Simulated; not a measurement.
# Pt(111) / 1 layer Os(0001) / Pt(111): resistance against film thickness, part 2 of 2

Wanted: interface resistance and thickness dependence for Pt(111) / 1 layer Os(0001) / Pt(111).

unnamed code; plane-wave DFT, LDA, PAW files; ballistic transport by layer matching (Landauer), zero bias; PAW set soft_1.

So far. Step 2 (With 1 layer): The lead's potential steps by 3.5 meV from period to period, small in itself. The program estimates the junction's conductance to 3.6 % from the k-mesh, 1.1 % from the leads' distance from neutral and 2.5 % from their steps.

## (3) With 3 layers, k-mesh 15×15×1, film layers 3

The stack now holds 3 film layers; the k-mesh follows the cell, and the energies span -0.27 to 0.27 eV.

System of this step: Pt(111) / 3 layers Os(0001) / Pt(111). The cell holds 11 atoms: 8 Pt and 3 Os. Cell: a = 2.773 Å, b = 2.773 Å, c = 24.412 Å, α = 90.0°, β = 90.0°, γ = 120.0°. It derives from Pt and Os. Regions: lead, 8 atoms (8 Pt); films, 3 atoms (3 Os). The structure is stacked along c, and the current runs across the ab planes.

Input file input.yaml:

```yaml
crystal:
  lattice:
    - [2.7731313745, 0.0, 0.0]
    - [-1.3865656872, 2.4016022183, 0.0]
    - [0.0, 0.0, 24.4124546601]
  atoms:
    - { symbol: Pt, position: [0.0, 0.0, 0.0463749409] }
    - { symbol: Pt, position: [0.3333333333, 0.6666666667, 0.1391248228] }
    - { symbol: Pt, position: [0.6666666667, 0.3333333333, 0.2318747047] }
    - { symbol: Pt, position: [0.0, 0.0, 0.3246245865] }
    - { symbol: Os, position: [0.3333333333, 0.6666666667, 0.413999685] }
    - { symbol: Os, position: [0.6666666667, 0.3333333333, 0.5] }
    - { symbol: Os, position: [0.3333333333, 0.6666666667, 0.586000315] }
    - { symbol: Pt, position: [0.6666666667, 0.3333333333, 0.6753754135] }
    - { symbol: Pt, position: [0.0, 0.0, 0.7681252953] }
    - { symbol: Pt, position: [0.3333333333, 0.6666666667, 0.8608751772] }
    - { symbol: Pt, position: [0.6666666667, 0.3333333333, 0.9536250591] }
kpoints:
  mp_grid: { grid: [15, 15, 1] }
hamiltonian:
  xc: lda
  pseudopotentials: { kind: paw, paw: { folder: soft_1 }, xc_functional: pbe }
scf:
  occupations: { method: fermi_dirac, width: 0.1 }
output:
  transmission:
    leads: [[0, 1]]
    kmesh: [30, 30]
    e_range: [-0.27, 0.27]
    de: 0.036
  write_potential: true
  write_density: true
  volumetric_format: npy
```

On the command line:

```console
$ dft run input.yaml --threads 4 --pin off --max-ram 8192MiB --backend cpu --events-out ev --progress --plain --runs-dir out
```

Numbers of over 12 decimals in the logs are rounded to 6 here.

Log:

```text
[...]
Crystal: 11 atoms, lattice volume = 162.586 Å³
Basis set: ecut = 420 eV, 3189 PW (Γ)
Bands: 116, of which v1, the nominal top of the filled ones, is band 96 counted from 1 (95 counted from 0)
Symmetry: 6 space group operations
[...]
k-points: 27 of 225 (time reversal used)
[...]
--- Transmission ---
  basis      : 61 plane waves across, 44 finite elements along
  points     : 91, standing for a mesh of 30 x 30
[...]
filled         : 11.4 meV over the level at which it is neutral
    channels       : 1.695556e0 a spin
[...]
slowest decay  : 0.0383 /Å at (0.3667, 0.2667)
  junction   : crystal 0 to crystal 0, 0.70 to 22.85 Å
    transmission   : 6.015423e-1 a spin
[...]
resistance     : 9.2743e-4 Ω µm² beyond half of each lead's own
[key lines of the parts left out:]
SCF converged after 11 iterations
Free energy (F): -131328.830859 eV
Fermi energy:    23.773044 eV
```

Wall time 67 s (4 threads of Intel Xeon Platinum 8375C at 2.90GHz (Ice Lake), shared host); peak memory 0.9 GiB; 3.8 min of CPU time.

This step gave:

| Quantity | Value |
| --- | --- |
| free energy | -131328.8309 eV |
| energy at zero smearing | -131328.6018 eV |
| Fermi energy | 23.77 eV |
| step of the lead's potential | 6.2 meV |
| ballistic conductance of the lead | 2.04e15 S/m² |
| estimated errors of the lead's conductance | 0, 2.8, 1.7 % (band edges, k-mesh, distance from neutral) |
| lead conductance per cell | 1.753 G₀ |
| conductance of the junction | 7.05e14 S/m² |
| junction conductance per cell | 0.6063 G₀ |
| estimated errors of the junction's conductance | 0.1, 0.2, 4.7, 4.7, 1.5 % (energy step, band edges, k-mesh, leads' steps, distance from neutral) |
| area resistance that the stack adds (contact term taken off, spin by spin) | 0.9274 fΩ m² |

Per spin. Transmission, zone mean against energy, zero at the Fermi level:

```tsv
energy (eV)	transmission, zone mean
-0.270	0.730
-0.234	0.725
-0.198	0.736
-0.162	0.712
-0.126	0.693
-0.090	0.656
-0.054	0.645
-0.018	0.614
0.018	0.602
0.054	0.562
0.090	0.503
0.126	0.454
0.162	0.431
0.198	0.414
0.234	0.393
0.270	0.363
```

The conductance of the junction is 7.1e14 S/m², 31 % under the 1.0e15 S/m² of the last finished run.

## (4) With 5 layers, k-mesh 15×15×1, film layers 5

The stack now holds 5 film layers; the k-mesh follows the cell, and the energies span -0.27 to 0.27 eV.

System of this step: Pt(111) / 5 layers Os(0001) / Pt(111). The cell holds 13 atoms: 8 Pt and 5 Os. Its edges and angles: a = 2.773 Å, b = 2.773 Å, c = 28.611 Å, α = 90.0°, β = 90.0°, γ = 120.0°. It derives from Pt and Os. Regions: lead, 8 atoms (8 Pt); films, 5 atoms (5 Os). The structure is stacked along c, and the current runs across the ab planes.

input.yaml, the sections that differ from step 3:

```yaml
crystal:
  lattice:
    - [2.7731313745, 0.0, 0.0]
    - [-1.3865656872, 2.4016022183, 0.0]
    - [0.0, 0.0, 28.611412243]
  atoms:
    - { symbol: Pt, position: [0.0, 0.0, 0.039569041] }
    - { symbol: Pt, position: [0.3333333333, 0.6666666667, 0.1187071229] }
    - { symbol: Pt, position: [0.6666666667, 0.3333333333, 0.1978452048] }
    - { symbol: Pt, position: [0.0, 0.0, 0.2769832867] }
    - { symbol: Os, position: [0.3333333333, 0.6666666667, 0.3532418621] }
    - { symbol: Os, position: [0.6666666667, 0.3333333333, 0.4266209311] }
    - { symbol: Os, position: [0.3333333333, 0.6666666667, 0.5] }
    - { symbol: Os, position: [0.6666666667, 0.3333333333, 0.5733790689] }
    - { symbol: Os, position: [0.3333333333, 0.6666666667, 0.6467581379] }
    - { symbol: Pt, position: [0.6666666667, 0.3333333333, 0.7230167133] }
    - { symbol: Pt, position: [0.0, 0.0, 0.8021547952] }
    - { symbol: Pt, position: [0.3333333333, 0.6666666667, 0.8812928771] }
    - { symbol: Pt, position: [0.6666666667, 0.3333333333, 0.960430959] }
# kpoints, hamiltonian, scf, output: as in step 3
```

Log:

```text
[...]
Crystal: 13 atoms, lattice volume = 190.551 Å³
Basis set: ecut = 420 eV, 3731 PW (Γ)
Bands: 135, of which v1, the nominal top of the filled ones, is band 112 counted from 1 (111 counted from 0)
Symmetry: 6 space group operations
[...]
k-points: 27 of 225 (time reversal used)
[...]
--- Transmission ---
  basis      : 61 plane waves across, 52 finite elements along
  points     : 91, standing for a mesh of 30 x 30
[...]
filled         : 7.4 meV over the level at which it is neutral
    channels       : 1.748889e0 a spin
[...]
slowest decay  : 0.0183 /Å at (0.3667, 0.2667)
  junction   : crystal 0 to crystal 0, 0.70 to 27.05 Å
    transmission   : 5.654594e-1 a spin
[...]
resistance     : 1.0691e-3 Ω µm² beyond half of each lead's own
[key lines of the parts left out:]
SCF converged after 11 iterations
Free energy (F): -153567.814731 eV
Fermi energy:    24.055012 eV
```

Run time: 80 s. Hardware: 4 threads; peak memory 1.1 GiB; 4.5 min of CPU time.

This step gave:

| Property | Result |
| --- | --- |
| free energy | -153567.8147 eV |
| energy at zero smearing | -153567.5580 eV |
| Fermi energy | 24.06 eV |
| step of the lead's potential | 6.3 meV |
| ballistic conductance of the lead | 2.05e15 S/m² |
| estimated errors of the lead's conductance | 0, 2.8, 1.1 % (band edges, k-mesh, distance from neutral) |
| lead conductance per cell | 1.766 G₀ |
| conductance of the junction | 6.43e14 S/m² |
| junction conductance per cell | 0.5525 G₀ |
| estimated errors of the junction's conductance | 0, 0.1, 5.5, 6.2, 0.5 % (energy step, band edges, k-mesh, leads' steps, distance from neutral) |
| area resistance that the stack adds (contact term taken off, spin by spin) | 1.069 fΩ m² |

Per spin. Table of transmission, zone mean by energy, zero at the Fermi level:

```tsv
energy (eV)	transmission, zone mean
-0.270	0.615
-0.234	0.616
-0.198	0.624
-0.162	0.600
-0.126	0.596
-0.090	0.579
-0.054	0.556
-0.018	0.561
0.018	0.565
0.054	0.505
0.090	0.473
0.126	0.478
0.162	0.478
0.198	0.487
0.234	0.447
0.270	0.444
```

The conductance of the junction is 6.4e14 S/m², 8.9 % under the 7.1e14 S/m² of the last finished run, no more than the error estimates, leads' steps apart, of 4.7 and 5.5 % together.

## (5) With 7 layers, k-mesh 15×15×1, film layers 7

The stack now holds 7 film layers; the k-mesh follows the cell, and the energies span -0.27 to 0.27 eV.

System of this step: Pt(111) / 7 layers Os(0001) / Pt(111). The cell holds 15 atoms: 8 Pt and 7 Os. Its edges and angles: a = 2.773 Å, b = 2.773 Å, c = 32.810 Å, α = 90.0°, β = 90.0°, γ = 120.0°. It derives from Pt and Os. Regions: lead, 8 atoms (8 Pt); films, 7 atoms (7 Os). The structure is stacked along c, and the current runs across the ab planes.

input.yaml, the sections that differ from step 4:

```yaml
crystal:
  lattice:
    - [2.7731313745, 0.0, 0.0]
    - [-1.3865656872, 2.4016022183, 0.0]
    - [0.0, 0.0, 32.810369826]
  atoms:
    - { symbol: Pt, position: [0.0, 0.0, 0.034505132] }
    - { symbol: Pt, position: [0.3333333333, 0.6666666667, 0.1035153961] }
    - { symbol: Pt, position: [0.6666666667, 0.3333333333, 0.1725256602] }
    - { symbol: Pt, position: [0.0, 0.0, 0.2415359242] }
    - { symbol: Os, position: [0.3333333333, 0.6666666667, 0.3080351911] }
    - { symbol: Os, position: [0.6666666667, 0.3333333333, 0.3720234607] }
    - { symbol: Os, position: [0.3333333333, 0.6666666667, 0.4360117304] }
    - { symbol: Os, position: [0.6666666667, 0.3333333333, 0.5] }
    - { symbol: Os, position: [0.3333333333, 0.6666666667, 0.5639882696] }
    - { symbol: Os, position: [0.6666666667, 0.3333333333, 0.6279765393] }
    - { symbol: Os, position: [0.3333333333, 0.6666666667, 0.6919648089] }
    - { symbol: Pt, position: [0.6666666667, 0.3333333333, 0.7584640758] }
    - { symbol: Pt, position: [0.0, 0.0, 0.8274743398] }
    - { symbol: Pt, position: [0.3333333333, 0.6666666667, 0.8964846039] }
    - { symbol: Pt, position: [0.6666666667, 0.3333333333, 0.965494868] }
# kpoints, hamiltonian, scf, output: as in step 4
```

Log:

```text
[...]
Crystal: 15 atoms, lattice volume = 218.516 Å³
Basis set: ecut = 420 eV, 4321 PW (Γ)
Bands: 154, of which v1, the nominal top of the filled ones, is band 128 counted from 1 (127 counted from 0)
Symmetry: 6 space group operations
[...]
k-points: 27 of 225 (time reversal used)
[...]
--- Transmission ---
  basis      : 61 plane waves across, 60 finite elements along
  points     : 91, standing for a mesh of 30 x 30
[...]
filled         : 9.3 meV over the level at which it is neutral
    channels       : 1.708889e0 a spin
[...]
slowest decay  : 0.0310 /Å at (0.3667, 0.2667)
  junction   : crystal 0 to crystal 0, 0.70 to 31.24 Å
    transmission   : 5.485298e-1 a spin
[...]
resistance     : 1.0778e-3 Ω µm² beyond half of each lead's own
[key lines of the parts left out:]
SCF converged after 11 iterations
Free energy (F): -175806.845772 eV
Fermi energy:    24.263210 eV
```

Wall time 1.9 min (4 threads); peak memory 1.4 GiB.

Numbers from this step:

```yaml
free_energy: -175806.8458 eV
energy_at_zero_smearing: -175806.5718 eV
fermi_energy: 24.26 eV
step_of_the_lead_s_potential: 4.9 meV
estimated_errors_of_the_lead_s_conductance: 0, 2.8, 1.4 % (band edges, k-mesh, distance from neutral)
lead_conductance_per_cell: 1.759 G₀
conductance_of_the_junction: 6.38e14 S/m²
junction_conductance_per_cell: 0.5488 G₀
estimated_errors_of_the_junction_s_conductance: 0.2, 0.4, 6.1, 6.1, 0.9 % (energy step, band edges, k-mesh, leads' steps, distance from neutral)
area_resistance_that_the_stack_adds_contact_term_taken_off_spin_by_spin: 1.078 fΩ m²
```

Per spin. The transmission, zone mean by energy, zero at the Fermi level:

```tsv
energy (eV)	transmission, zone mean
-0.270	0.592
-0.234	0.575
-0.198	0.581
-0.162	0.565
-0.126	0.568
-0.090	0.564
-0.054	0.569
-0.018	0.577
0.018	0.549
0.054	0.492
0.090	0.480
0.126	0.466
0.162	0.484
0.198	0.470
0.234	0.458
0.270	0.422
```

The conductance of the junction is 6.4e14 S/m², 0.68 % under the 6.4e14 S/m² of the last finished run, within the error estimates, leads' steps apart, of 5.5 and 6.1 %.

## (6) With 9 layers, k-mesh 15×15×1, film layers 9

The stack now holds 9 film layers; the k-mesh follows the cell, and the energies span -0.27 to 0.27 eV.

System of this step: Pt(111) / 9 layers Os(0001) / Pt(111). The cell holds 17 atoms: 8 Pt and 9 Os. Cell: a = 2.773 Å, b = 2.773 Å, c = 37.009 Å, α = 90.0°, β = 90.0°, γ = 120.0°. It derives from Pt and Os. Regions: lead, 8 atoms (8 Pt); films, 9 atoms (9 Os). The structure is stacked along c, and the current runs across the ab planes.

input.yaml, the sections that differ from step 5:

```yaml
crystal:
  lattice:
    - [2.7731313745, 0.0, 0.0]
    - [-1.3865656872, 2.4016022183, 0.0]
    - [0.0, 0.0, 37.0093274089]
  atoms:
    - { symbol: Pt, position: [0.0, 0.0, 0.0305902923] }
    - { symbol: Pt, position: [0.3333333333, 0.6666666667, 0.0917708769] }
    - { symbol: Pt, position: [0.6666666667, 0.3333333333, 0.1529514614] }
    - { symbol: Pt, position: [0.0, 0.0, 0.214132046] }
    - { symbol: Os, position: [0.3333333333, 0.6666666667, 0.2730865229] }
    - { symbol: Os, position: [0.6666666667, 0.3333333333, 0.3298148922] }
    - { symbol: Os, position: [0.3333333333, 0.6666666667, 0.3865432615] }
    - { symbol: Os, position: [0.6666666667, 0.3333333333, 0.4432716307] }
    - { symbol: Os, position: [0.3333333333, 0.6666666667, 0.5] }
    - { symbol: Os, position: [0.6666666667, 0.3333333333, 0.5567283693] }
    - { symbol: Os, position: [0.3333333333, 0.6666666667, 0.6134567385] }
    - { symbol: Os, position: [0.6666666667, 0.3333333333, 0.6701851078] }
    - { symbol: Os, position: [0.3333333333, 0.6666666667, 0.7269134771] }
    - { symbol: Pt, position: [0.6666666667, 0.3333333333, 0.785867954] }
    - { symbol: Pt, position: [0.0, 0.0, 0.8470485386] }
    - { symbol: Pt, position: [0.3333333333, 0.6666666667, 0.9082291231] }
    - { symbol: Pt, position: [0.6666666667, 0.3333333333, 0.9694097077] }
# kpoints, hamiltonian, scf, output: as in step 5
```

Log:

```text
[...]
Crystal: 17 atoms, lattice volume = 246.481 Å³
Basis set: ecut = 420 eV, 4863 PW (Γ)
Bands: 173, of which v1, the nominal top of the filled ones, is band 144 counted from 1 (143 counted from 0)
Symmetry: 6 space group operations
[...]
k-points: 27 of 225 (time reversal used)
[...]
--- Transmission ---
  basis      : 61 plane waves across, 67 finite elements along
  points     : 91, standing for a mesh of 30 x 30
[...]
filled         : 9.8 meV over the level at which it is neutral
    channels       : 1.708889e0 a spin
[...]
slowest decay  : 0.0322 /Å at (0.3667, 0.2667)
  junction   : crystal 0 to crystal 0, 0.70 to 35.44 Å
    transmission   : 5.275274e-1 a spin
[...]
resistance     : 1.1509e-3 Ω µm² beyond half of each lead's own
[key lines of the parts left out:]
SCF converged after 11 iterations
Free energy (F): -198045.871392 eV
Fermi energy:    24.425653 eV
```

Run time: 2.2 min. Hardware: 4 threads; peak memory 1.6 GiB.

This step gave:

| Quantity | Value |
| --- | --- |
| free energy | -198045.8714 eV |
| energy at zero smearing | -198045.5820 eV |
| Fermi energy | 24.43 eV |
| step of the lead's potential | 5.6 meV |
| lead conductance per cell | 1.758 G₀ |
| conductance of the junction | 6.10e14 S/m² |
| junction conductance per cell | 0.5242 G₀ |
| estimated errors of the junction's conductance | 0.3, 0.2, 6.3, 6.5, 1.1 % (energy step, band edges, k-mesh, leads' steps, distance from neutral) |
| area resistance that the stack adds (contact term taken off, spin by spin) | 1.151 fΩ m² |

Per spin. Transmission, zone mean against energy, zero at the Fermi level:

```tsv
energy (eV)	transmission, zone mean
-0.270	0.645
-0.234	0.680
-0.198	0.687
-0.162	0.651
-0.126	0.603
-0.090	0.592
-0.054	0.563
-0.018	0.530
0.018	0.528
0.054	0.488
0.090	0.452
0.126	0.422
0.162	0.394
0.198	0.391
0.234	0.393
0.270	0.367
```

The conductance of the junction is 6.1e14 S/m², 4.5 % under the 6.4e14 S/m² of the last finished run, within the error estimates, leads' steps apart, of 6.1 and 6.3 %.

## (7) The ladder

Times are for 4 threads of Intel Xeon Platinum 8375C at 2.90GHz (Ice Lake), shared host. The runs compared:

```tsv
no.	film layers	area resistance that the stack adds (contact term taken off, spin by spin) (fΩ m²)	conductance of the junction (S/m²)	time	memory (GiB)
1	1	0.4968	1.02e15	1.9 min	0.91
2	3	0.9274	7.05e14	67 s	0.90
3	5	1.069	6.43e14	80 s	1.1
4	7	1.078	6.38e14	1.9 min	1.4
5	9	1.151	6.10e14	2.2 min	1.6
```

## (8) Results

| Property | Result |
| --- | --- |
| area resistance, 1 layer | 0.497 fΩ m² |
| area resistance, 3 layers | 0.927 fΩ m² |
| area resistance, 5 layers | 1.07 fΩ m² |
| area resistance, 7 layers | 1.08 fΩ m² |
| area resistance, 9 layers | 1.15 fΩ m² |

In words: The stack adds 0.50 fΩ m² with 1 layer and 1.2 fΩ m² with 9. From 3 to 9 layers it grows by 24 %, though no single step exceeds the two runs' error estimates together; nothing scatters inside a perfect film, so this is no ohmic growth. Atoms sit on ideal sites and aren't relaxed. Spin-orbit coupling is left out, which matters for Os and Pt. Os(0001) is stretched by 1.4 % in plane to fit Pt(111). 1 further run is left out: refused by the program, or repeats without effect or without named leads.

[Logs are printed without paths, hosts, clocks, repeated set-up lines and the standing remarks that a program may print on its own settings, such as how far it seeks lower states.]

[Hosts, paths, dates, database ids (printed as entryN), source tags and the programs' standing remarks are cut or masked in the printed files.]
